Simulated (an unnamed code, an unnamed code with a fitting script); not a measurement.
# Mesh, cutoff and frequencies in RPA: MgAl2C2 (P-3m1)

Wanted: convergence and cost of the RPA correlation energy of MgAl2C2 (P-3m1).

Program: the unnamed code. Level of theory: EXX+RPA on LDA, plane waves, norm-conserving pseudopotentials. Results are calculated unless marked as measured.

## (1) Set-up

Symmetry: P-3m1, No. 164, trigonal system. Conventional cell: a = 3.377 Å, b = 3.377 Å, c = 5.817 Å, α = 90.00°, β = 90.00°, γ = 120.00°. Nearest to Mg lie 6 C at 2.51 Å. Nearest to Al lie 4 C at 2.00 to 2.20 Å. Nearest to C lie 4 Al at 2.00 to 2.20 Å and 3 Mg at 2.51 Å. Farther neighbours are not listed.

Geometry: measured cell, ions relaxed with LDA. The runs that relaxed it are not among those shown. The program's search for lower electronic states was switched off, so nothing shows that the state found is the lowest.

## (2) Base settings, 4×4×2 mesh, cutoffs to 160 eV, 264 empty bands

The RPA correlation energy is summed at several response cutoffs, since it converges slowly from above.

File input.yaml:

```yaml
crystal:
  lattice:
    - [3.377, 0.0, 0.0]
    - [-1.6885, 2.9245677886, 0.0]
    - [0.0, 0.0, 5.817]
  atoms:
    - { symbol: Mg, position: [0.0, 0.0, 0.0] }
    - { symbol: Al, position: [0.3333333333, 0.6666666667, 0.350255194] }
    - { symbol: Al, position: [0.6666666667, 0.3333333333, 0.649744806] }
    - { symbol: C, position: [0.3333333333, 0.6666666667, 0.7282484986] }
    - { symbol: C, position: [0.6666666667, 0.3333333333, 0.2717515014] }
kpoints:
  mp_grid: { grid: [4, 4, 2] }
hamiltonian:
  xc: lda
  pseudopotentials: { kind: nc, xc_functional: pbe }
scf:
  occupations: { method: fixed }
  lower_state_search: "off"
  convergence: { dr2_threshold: 1.0e-09 }
output:
  rpa_energy:
    ecut_chi_ladder: [96, 112, 128, 144, 160]
    long_wavelength: optical_limit
    n_empty_bands: 264
basis:
  ecutwfc: 1142.878222
  xc_grid: 3
```

On the command line:

```sh
$ dft run input.yaml --threads 8 --pin off --max-ram 18432MiB --backend cpu --events-out ev --progress --plain --runs-dir out
```

What it wrote:

```text
Engine: dft, aarch64-unknown-linux-gnu
Pseudopotentials: kind: nc
Pseudopotential: Mg, nc, valence charge 10, recommended cutoff 1142.878222 eV (normal), Mg.nc.paw
Pseudopotential: Al, nc, valence charge 3, recommended cutoff 544.227725 eV (normal), Al.nc.paw
Pseudopotential: C, nc, valence charge 4, recommended cutoff 1115.666836 eV (normal), C.nc.paw
Functional definition: SPW92
  exchange = slater_x
  correlation = pw_c
Crystal: 5 atoms, lattice volume = 57.450 Å³
Basis set: ecut = 1142.878222 eV, 5049 PW (Γ), exchange–correlation on 120×120×216 points (27 copies of the dense FFT grid, shifted against one another)
Bands: 17, of which v1, the nominal top of the filled ones, is band 12 counted from 1 (11 counted from 0)
Symmetry: 12 space group operations
Space group: P-3m1 (ITA 164), of the structure as read, at distance tolerance 3.9e-5 Å
k-points: 8 of 32
Non-local potential: Mg, projectors of the file, l = 0: 2, l = 1: 2
Non-local potential: Al, projectors of the file, l = 0: 2, l = 1: 2, l = 2: 2
Non-local potential: C, projectors of the file, l = 0: 2, l = 1: 2
Initial density: superposition of atomic densities (chi_scale 0.1, normalization cell, long waves kept (reshape's long-wave potential 0.15 eV rms))
Initial wavefunctions: pseudopotential atomic-orbital guess
Functional: x = slater, c = lda
SCF iter   1: F=—  HF=-2267.736666 eV  |F-HF|=—  |Δ(HF+E_count)|=         —  Δρ=9.19e-2  dr2=7.15e0  ethr=3.10e-3  ⟨swp⟩=4.8  Hψ=637  notcnv=0  defer=24
preconditioner: auto → none  [insulator: Δε(μ)=3.334 eV  Ē_g=10.896 eV  n_scr=10 (ndim 8)  ℏωp=19.6 eV  f_vac=0.000  ε∞_Penn≈4.2]
SCF iter   2: F=—  HF=-2265.899894 eV  |F-HF|=—  |Δ(HF+E_count)|=    1.84e0  Δρ=4.51e-2  dr2=9.62e-1  ethr=3.10e-3  ⟨swp⟩=3.4  Hψ=342  notcnv=0  defer=23
SCF iter   3: F=—  HF=-2265.628884 eV  |F-HF|=—  |Δ(HF+E_count)|=   2.71e-1  Δρ=1.51e-2  dr2=7.65e-2  ethr=3.10e-3  ⟨swp⟩=2.4  Hψ=240  notcnv=0  defer=21
SCF iter   4: F=—  HF=-2265.619523 eV  |F-HF|=—  |Δ(HF+E_count)|=   9.36e-3  Δρ=2.84e-3  dr2=2.71e-2  ethr=3.19e-4  ⟨swp⟩=2.2  Hψ=191  notcnv=0  defer=24
SCF iter   5: F=—  HF=-2265.612534 eV  |F-HF|=—  |Δ(HF+E_count)|=   6.99e-3  Δρ=9.92e-4  dr2=2.98e-4  ethr=1.13e-4  ⟨swp⟩=2.2  Hψ=186  notcnv=0  defer=24
SCF iter   6: F=—  HF=-2265.612479 eV  |F-HF|=—  |Δ(HF+E_count)|=   5.51e-5  Δρ=3.05e-4  dr2=4.53e-5  ethr=1.24e-6  ⟨swp⟩=2.6  Hψ=236  notcnv=0  defer=24
SCF iter   7: F=—  HF=-2265.612471 eV  |F-HF|=—  |Δ(HF+E_count)|=   8.33e-6  Δρ=3.55e-5  dr2=2.54e-7  ethr=1.89e-7  ⟨swp⟩=2.0  Hψ=177  notcnv=0  defer=18
SCF iter   8: F=—  HF=-2265.612471 eV  |F-HF|=—  |Δ(HF+E_count)|=   6.91e-9  Δρ=8.32e-6  dr2=1.80e-8  ethr=1.06e-9  ⟨swp⟩=2.0  Hψ=198  notcnv=0  defer=10
SCF iter   9: F=-2265.612471 eV  HF=-2265.612471 eV  |F-HF|=1.80e-10  |Δ(HF+E_count)|=   1.67e-9  Δρ=1.12e-6  dr2=2.93e-10  ethr=4.17e-12  ⟨swp⟩=9.1  Hψ=787  notcnv=0
SCF 1 converged in 9 iterations: F = -2265.612471 eV  dr2 = 2.93e-10
NSCF: frozen V_eff on 8 k-points
EXX+RPA screening: q 1/8 (q-point 3)
EXX+RPA screening: q 2/8 (q-point 4)
EXX+RPA screening: q 3/8 (q-point 7)
EXX+RPA screening: q 4/8 (q-point 8)
EXX+RPA screening: q 5/8
EXX+RPA screening: q 6/8
EXX+RPA screening: q 7/8 (q-point 2)
EXX+RPA screening: q 8/8 (q-point 1)
NSCF: frozen V_eff on 1 k-points
NSCF: frozen V_eff on 1 k-points
SCF converged after 9 iterations
Free energy (F): -2265.612471 eV
Harris-Foulkes:  -2265.612471 eV  (|F-HF|=1.80e-10)
Internal energy: -2265.612471 eV  (E = F + TS)
E sigma→0 (E₀):  -2265.612471 eV
Fermi energy:    8.221943 eV
--- Per-component energies (eV) ---
  E_band       = -278.604901
  E_kinetic    = 1192.528827
  E_local      = -1883.165885  (includes V_loc(G=0)·N_el)
  E_nonlocal   = -483.326344
  E_hartree    = 681.759939
  E_xc         = -589.783826
  E_vxc        = -468.161462  (∫ρ·V_xc dr)
  E_ewald      = -1183.625182
  E_smearing   = -0.000000  (= −TS)
  E_closure    = -0.000000  (closes the sum)
  Σ components = -2265.612471   (vs F -2265.612471, Δ=0.00e0)
--- Band table (eV; the first three rows and the last of 8) ---
  k-point 0: bands = [... 8 lower, 7.3217, 8.1245, 8.2219, 8.2219, 11.5419, 12.8345, 14.9449, 14.9449, ... 1 higher]
  k-point 1: bands = [... 8 lower, 7.4863, 7.4863, 8.0211, 8.0211, 12.7134, 13.5721, 14.7464, 14.8870, ... 1 higher]
  k-point 2: bands = [... 8 lower, 5.6139, 6.4225, 7.8028, 8.1133, 11.7941, 12.7282, 13.7635, 15.0389, ... 1 higher]
  k-point 7: bands = [... 8 lower, 4.2945, 5.1718, 6.5305, 7.4039, 11.5213, 12.0080, 13.7551, 14.4509, ... 1 higher]
--- EXX+RPA: 4×4×2 mesh (8 irreducible q, 124/256 k–q pairs), 276 bands' worth read of 281 solved (the sum completed by the states above those read; Γ's head and wings end at those read), 12 occupied, 13 to 14 frequency nodes, the response taken to reach 992.9 eV, pair-density box ratio 4, q→0 included in E_x (Coulomb truncated on the Wigner–Seitz cell) and E_c (k·p head, wings) ---
  smallest occupied→empty transition 1.966e0 eV, smallest direct gap 2.950e0 eV
  indirect gap at most 1.966e0 eV, over 8 k-points of the mesh
  E_x                     =      -332.961251 eV
  E_xc[n_v+n_c], E_xc[n_v] =      -589.783824, -350.303340 eV (parent functional, the pass's orbitals; any nonlocal part keeps n_c)
  E_c ladder  E_cut^χ (eV)   ⟨N_G⟩      E_cut^sphere (eV)      E_c (eV)
                   96.00      122.5             95.88        -24.879681
                  112.00      156.1            112.71        -26.033378
                  128.00      189.7            128.33        -26.931499
                  144.00      226.3            144.36        -27.721802
                  160.00      263.6            159.83        -28.391173
  E_c(E_cut→∞)            =       -31.259142 ± 0.258331 eV  (E_cut^-3/2 fit over 5 rungs)
  S(q), 6 of 7 wave vectors   |q| (1/Å)       S_0(q)   S_0 (bands read)   S_RPA(q)   (top rung; structure_factors; the frequency nodes sum S_0 to within 2.9e-7)
    ( 0.0000,  0.2500,  0.0000)    0.53710     0.074062           0.073456   0.033417
    ( 0.0000,  0.0000,  0.5000)    0.54007     0.077032           0.076419   0.033811
    ( 0.0000,  0.2500,  0.5000)    0.76168     0.132108           0.130879   0.065336
    ( 0.2500,  0.2500,  0.0000)    0.93029     0.176645           0.174789   0.094399
    ( 0.0000,  0.5000,  0.0000)    1.07421     0.213159           0.210658   0.121680
    ( 0.2500,  0.2500,  0.5000)    1.07569     0.214907           0.212404   0.122369
  core–valence xc dropped  : E_EXX =     -2008.789897 eV   E_EXX+RPA =     -2040.049039 eV
  core–valence xc semilocal: E_EXX =     -2248.270382 eV   E_EXX+RPA =     -2279.529524 eV
```

It took 34 s on 8 threads of Arm Neoverse V1, shared host; peak memory 1.9 GiB; 3.2 min of CPU time.

In the SCF lines HF is the Harris–Foulkes energy and dr2 the Hartree energy of the density residual, in eV; the loop may stop once dr2 is under the threshold and the program's other checks hold. Hψ counts applications of the Hamiltonian.

This step gave:

```
exact exchange energy  : -332.9613 eV
RPA correlation energy : -31.26 eV
```

Extrapolated from these cutoffs, the correlation energy is -6.25 eV per atom (fit error 0.05); such a limit moves with the range of cutoffs.

RPA ladder, by row:

```tsv
response cutoff (eV)	mean plane waves	sphere-equivalent cutoff (eV)	correlation energy (eV)
96	122.5	95.88	-24.88
112	156.1	112.7	-26.03
128	189.7	128.3	-26.93
144	226.3	144.4	-27.72
160	263.6	159.8	-28.39
```

## (3) Base settings, 4×4×2 mesh, cutoffs to 160 eV, 277 empty bands, volume +5 %

The cell differs from the one that the last finished run ended in (a 3.377 → 3.432 Å, b 3.377 → 3.432 Å, c 5.817 → 5.912 Å).

Edit input.yaml of step 2 so:

```diff
@@ -2,5 +2,5 @@
   lattice:
-    - [3.377, 0.0, 0.0]
-    - [-1.6885, 2.9245677886, 0.0]
-    - [0.0, 0.0, 5.817]
+    - [3.432370497, 0.0, 0.0]
+    - [-1.7161852485, 2.9725200456, 0.0]
+    - [0.0, 0.0, 5.9123776076]
   atoms:
@@ -24,3 +24,3 @@
     long_wavelength: optical_limit
-    n_empty_bands: 264
+    n_empty_bands: 277
 basis:
```

What it wrote:

```text
[...]
Crystal: 5 atoms, lattice volume = 60.323 Å³
Basis set: ecut = 1142.878222 eV, 5265 PW (Γ), exchange–correlation on 120×120×216 points (27 copies of the dense FFT grid, shifted against one another)
Bands: 17, of which v1, the nominal top of the filled ones, is band 12 counted from 1 (11 counted from 0)
Symmetry: 12 space group operations
[...]
k-points: 8 of 32
[...]
( 0.0000,  0.2500,  0.5000)    0.74939     0.132387           0.131210   0.064812
    ( 0.2500,  0.2500,  0.0000)    0.91528     0.176830           0.175061   0.093659
    ( 0.0000,  0.5000,  0.0000)    1.05688     0.213038           0.210656   0.120703
    ( 0.2500,  0.2500,  0.5000)    1.05834     0.214835           0.212446   0.121399
  core–valence xc dropped  : E_EXX =     -2008.828482 eV   E_EXX+RPA =     -2040.153518 eV
  core–valence xc semilocal: E_EXX =     -2248.082798 eV   E_EXX+RPA =     -2279.407834 eV
[key lines of the parts left out:]
SCF converged after 10 iterations
Free energy (F): -2265.480776 eV
Fermi energy:    7.721521 eV
```

The job ended after 39 s (8 threads; peak memory 2.1 GiB; 3.5 min of CPU time).

This step gave:

```
exact exchange energy  : -331.0779 eV
RPA correlation energy : -31.33 eV
```

Extrapolated from these cutoffs, the correlation energy is -6.27 eV per atom (fit error 0.05); such a limit moves with the range of cutoffs.

RPA ladder, by row:

```tsv
response cutoff (eV)	mean plane waves	sphere-equivalent cutoff (eV)	correlation energy (eV)
96	128.8	96	-25.01
112	162.5	112.1	-26.1
128	198.3	128	-27
144	237.9	144.5	-27.81
160	279.2	160.8	-28.51
```

## (4) Response cutoff, 4×4×2 mesh, cutoffs to 90 eV, 111 empty bands

input.yaml, the sections that differ from step 3:

```yaml
crystal:
  lattice:
    - [3.377, 0.0, 0.0]
    - [-1.6885, 2.9245677886, 0.0]
    - [0.0, 0.0, 5.817]
  atoms:
    - { symbol: Mg, position: [0.0, 0.0, 0.0] }
    - { symbol: Al, position: [0.3333333333, 0.6666666667, 0.350255194] }
    - { symbol: Al, position: [0.6666666667, 0.3333333333, 0.649744806] }
    - { symbol: C, position: [0.3333333333, 0.6666666667, 0.7282484986] }
    - { symbol: C, position: [0.6666666667, 0.3333333333, 0.2717515014] }
output:
  rpa_energy:
    ecut_chi_ladder: [54, 63, 72, 81, 90]
    long_wavelength: optical_limit
    n_empty_bands: 111
# kpoints, hamiltonian, scf, basis: as in step 3
```

What it wrote:

```text
[...]
Crystal: 5 atoms, lattice volume = 57.450 Å³
Basis set: ecut = 1142.878222 eV, 5049 PW (Γ), exchange–correlation on 120×120×216 points (27 copies of the dense FFT grid, shifted against one another)
Bands: 17, of which v1, the nominal top of the filled ones, is band 12 counted from 1 (11 counted from 0)
Symmetry: 12 space group operations
[...]
k-points: 8 of 32
[...]
( 0.0000,  0.2500,  0.5000)    0.76168     0.132108           0.129104   0.065483
    ( 0.2500,  0.2500,  0.0000)    0.93029     0.176645           0.172176   0.094608
    ( 0.0000,  0.5000,  0.0000)    1.07421     0.213159           0.207144   0.121956
    ( 0.2500,  0.2500,  0.5000)    1.07569     0.214907           0.208844   0.122655
  core–valence xc dropped  : E_EXX =     -2008.789897 eV   E_EXX+RPA =     -2036.512735 eV
  core–valence xc semilocal: E_EXX =     -2248.270382 eV   E_EXX+RPA =     -2275.993220 eV
[key lines of the parts left out:]
SCF converged after 9 iterations
Free energy (F): -2265.612471 eV
Fermi energy:    8.221943 eV
```

It took 13 s on 8 threads; peak memory 0.91 GiB.

Numbers from this step:

```yaml
exact_exchange_energy: -332.9613 eV
rpa_correlation_energy: -27.72 eV
```

Extrapolated from these cutoffs, the correlation energy is -5.54 eV per atom (fit error 0.06); such a limit moves with the range of cutoffs.

## (5) Response cutoff, 4×4×2 mesh, cutoffs to 90 eV, 116 empty bands, volume +5 %

Edit input.yaml of step 4 so:

```diff
@@ -2,5 +2,5 @@
   lattice:
-    - [3.377, 0.0, 0.0]
-    - [-1.6885, 2.9245677886, 0.0]
-    - [0.0, 0.0, 5.817]
+    - [3.432370497, 0.0, 0.0]
+    - [-1.7161852485, 2.9725200456, 0.0]
+    - [0.0, 0.0, 5.9123776076]
   atoms:
@@ -24,3 +24,3 @@
     long_wavelength: optical_limit
-    n_empty_bands: 111
+    n_empty_bands: 116
 basis:
```

What it wrote:

```text
[...]
Crystal: 5 atoms, lattice volume = 60.323 Å³
Basis set: ecut = 1142.878222 eV, 5265 PW (Γ), exchange–correlation on 120×120×216 points (27 copies of the dense FFT grid, shifted against one another)
Bands: 17, of which v1, the nominal top of the filled ones, is band 12 counted from 1 (11 counted from 0)
Symmetry: 12 space group operations
[...]
k-points: 8 of 32
[...]
( 0.0000,  0.2500,  0.5000)    0.74939     0.132387           0.129509   0.064937
    ( 0.2500,  0.2500,  0.0000)    0.91528     0.176830           0.172518   0.093848
    ( 0.0000,  0.5000,  0.0000)    1.05688     0.213038           0.207241   0.120960
    ( 0.2500,  0.2500,  0.5000)    1.05834     0.214835           0.209007   0.121671
  core–valence xc dropped  : E_EXX =     -2008.828482 eV   E_EXX+RPA =     -2036.645606 eV
  core–valence xc semilocal: E_EXX =     -2248.082798 eV   E_EXX+RPA =     -2275.899922 eV
[key lines of the parts left out:]
SCF converged after 10 iterations
Free energy (F): -2265.480776 eV
Fermi energy:    7.721521 eV
```

Wall time 13 s (8 threads); peak memory 0.96 GiB; 77 s of CPU time.

This step gave:

| Quantity | Value |
| --- | --- |
| exact exchange energy | -331.0779 eV |
| RPA correlation energy | -27.82 eV |

Extrapolated from these cutoffs, the correlation energy is -5.56 eV per atom (fit error 0.06); such a limit moves with the range of cutoffs.

## (6) Response cutoff, 4×4×2 mesh, cutoffs to 240 eV, 485 empty bands

input.yaml, the sections that differ from step 5:

```yaml
crystal:
  lattice:
    - [3.377, 0.0, 0.0]
    - [-1.6885, 2.9245677886, 0.0]
    - [0.0, 0.0, 5.817]
  atoms:
    - { symbol: Mg, position: [0.0, 0.0, 0.0] }
    - { symbol: Al, position: [0.3333333333, 0.6666666667, 0.350255194] }
    - { symbol: Al, position: [0.6666666667, 0.3333333333, 0.649744806] }
    - { symbol: C, position: [0.3333333333, 0.6666666667, 0.7282484986] }
    - { symbol: C, position: [0.6666666667, 0.3333333333, 0.2717515014] }
output:
  rpa_energy:
    ecut_chi_ladder: [144, 168, 192, 216, 240]
    long_wavelength: optical_limit
    n_empty_bands: 485
# kpoints, hamiltonian, scf, basis: as in step 5
```

What it wrote:

```text
[...]
Crystal: 5 atoms, lattice volume = 57.450 Å³
Basis set: ecut = 1142.878222 eV, 5049 PW (Γ), exchange–correlation on 120×120×216 points (27 copies of the dense FFT grid, shifted against one another)
Bands: 17, of which v1, the nominal top of the filled ones, is band 12 counted from 1 (11 counted from 0)
Symmetry: 12 space group operations
[...]
k-points: 8 of 32
[...]
( 0.0000,  0.2500,  0.5000)    0.76168     0.132108           0.131509   0.065303
    ( 0.2500,  0.2500,  0.0000)    0.93029     0.176645           0.175747   0.094336
    ( 0.0000,  0.5000,  0.0000)    1.07421     0.213159           0.211952   0.121585
    ( 0.2500,  0.2500,  0.5000)    1.07569     0.214907           0.213695   0.122285
  core–valence xc dropped  : E_EXX =     -2008.789897 eV   E_EXX+RPA =     -2042.330962 eV
  core–valence xc semilocal: E_EXX =     -2248.270382 eV   E_EXX+RPA =     -2281.811447 eV
[key lines of the parts left out:]
SCF converged after 9 iterations
Free energy (F): -2265.612471 eV
Fermi energy:    8.221943 eV
```

Elapsed: 93 s, on 8 threads; peak memory 4 GiB; 9.5 min of CPU time.

Numbers from this step:

```
exact exchange energy  : -332.9613 eV
RPA correlation energy : -33.54 eV
```

Extrapolated from these cutoffs, the correlation energy is -6.71 eV per atom (fit error 0.05); such a limit moves with the range of cutoffs.

## (7) Response cutoff, 4×4×2 mesh, cutoffs to 240 eV, 509 empty bands, volume +5 %

Edit input.yaml of step 6 so:

```diff
@@ -2,5 +2,5 @@
   lattice:
-    - [3.377, 0.0, 0.0]
-    - [-1.6885, 2.9245677886, 0.0]
-    - [0.0, 0.0, 5.817]
+    - [3.432370497, 0.0, 0.0]
+    - [-1.7161852485, 2.9725200456, 0.0]
+    - [0.0, 0.0, 5.9123776076]
   atoms:
@@ -24,3 +24,3 @@
     long_wavelength: optical_limit
-    n_empty_bands: 485
+    n_empty_bands: 509
 basis:
```

What it wrote:

```text
[...]
Crystal: 5 atoms, lattice volume = 60.323 Å³
Basis set: ecut = 1142.878222 eV, 5265 PW (Γ), exchange–correlation on 120×120×216 points (27 copies of the dense FFT grid, shifted against one another)
Bands: 17, of which v1, the nominal top of the filled ones, is band 12 counted from 1 (11 counted from 0)
Symmetry: 12 space group operations
[...]
k-points: 8 of 32
[...]
( 0.0000,  0.2500,  0.5000)    0.74939     0.132387           0.131805   0.064779
    ( 0.2500,  0.2500,  0.0000)    0.91528     0.176830           0.175960   0.093593
    ( 0.0000,  0.5000,  0.0000)    1.05688     0.213038           0.211869   0.120612
    ( 0.2500,  0.2500,  0.5000)    1.05834     0.214835           0.213660   0.121318
  core–valence xc dropped  : E_EXX =     -2008.828482 eV   E_EXX+RPA =     -2042.415175 eV
  core–valence xc semilocal: E_EXX =     -2248.082798 eV   E_EXX+RPA =     -2281.669491 eV
[key lines of the parts left out:]
SCF converged after 10 iterations
Free energy (F): -2265.480776 eV
Fermi energy:    7.721521 eV
```

Elapsed: 1.8 min, on 8 threads; peak memory 4.3 GiB; 11 min of CPU time.

Numbers from this step:

```yaml
exact_exchange_energy: -331.0779 eV
rpa_correlation_energy: -33.59 eV
```

Extrapolated from these cutoffs, the correlation energy is -6.72 eV per atom (fit error 0.05); such a limit moves with the range of cutoffs.

(Continued in part 2 of 4.)

[Paths, hosts, dates, memory and timing lines, banners, echoed tables and standing remarks are left out of the program output.]

[Logs are printed without paths, hosts, clocks, repeated set-up lines and the standing remarks that a program may print on its own settings, such as how far it seeks lower states.]

[Runs of the session that timed out or met a known fault of the program may be left out.]

[Hosts, paths, dates, database ids (printed as entryN), source tags and the programs' standing remarks are cut or masked in the printed files.]
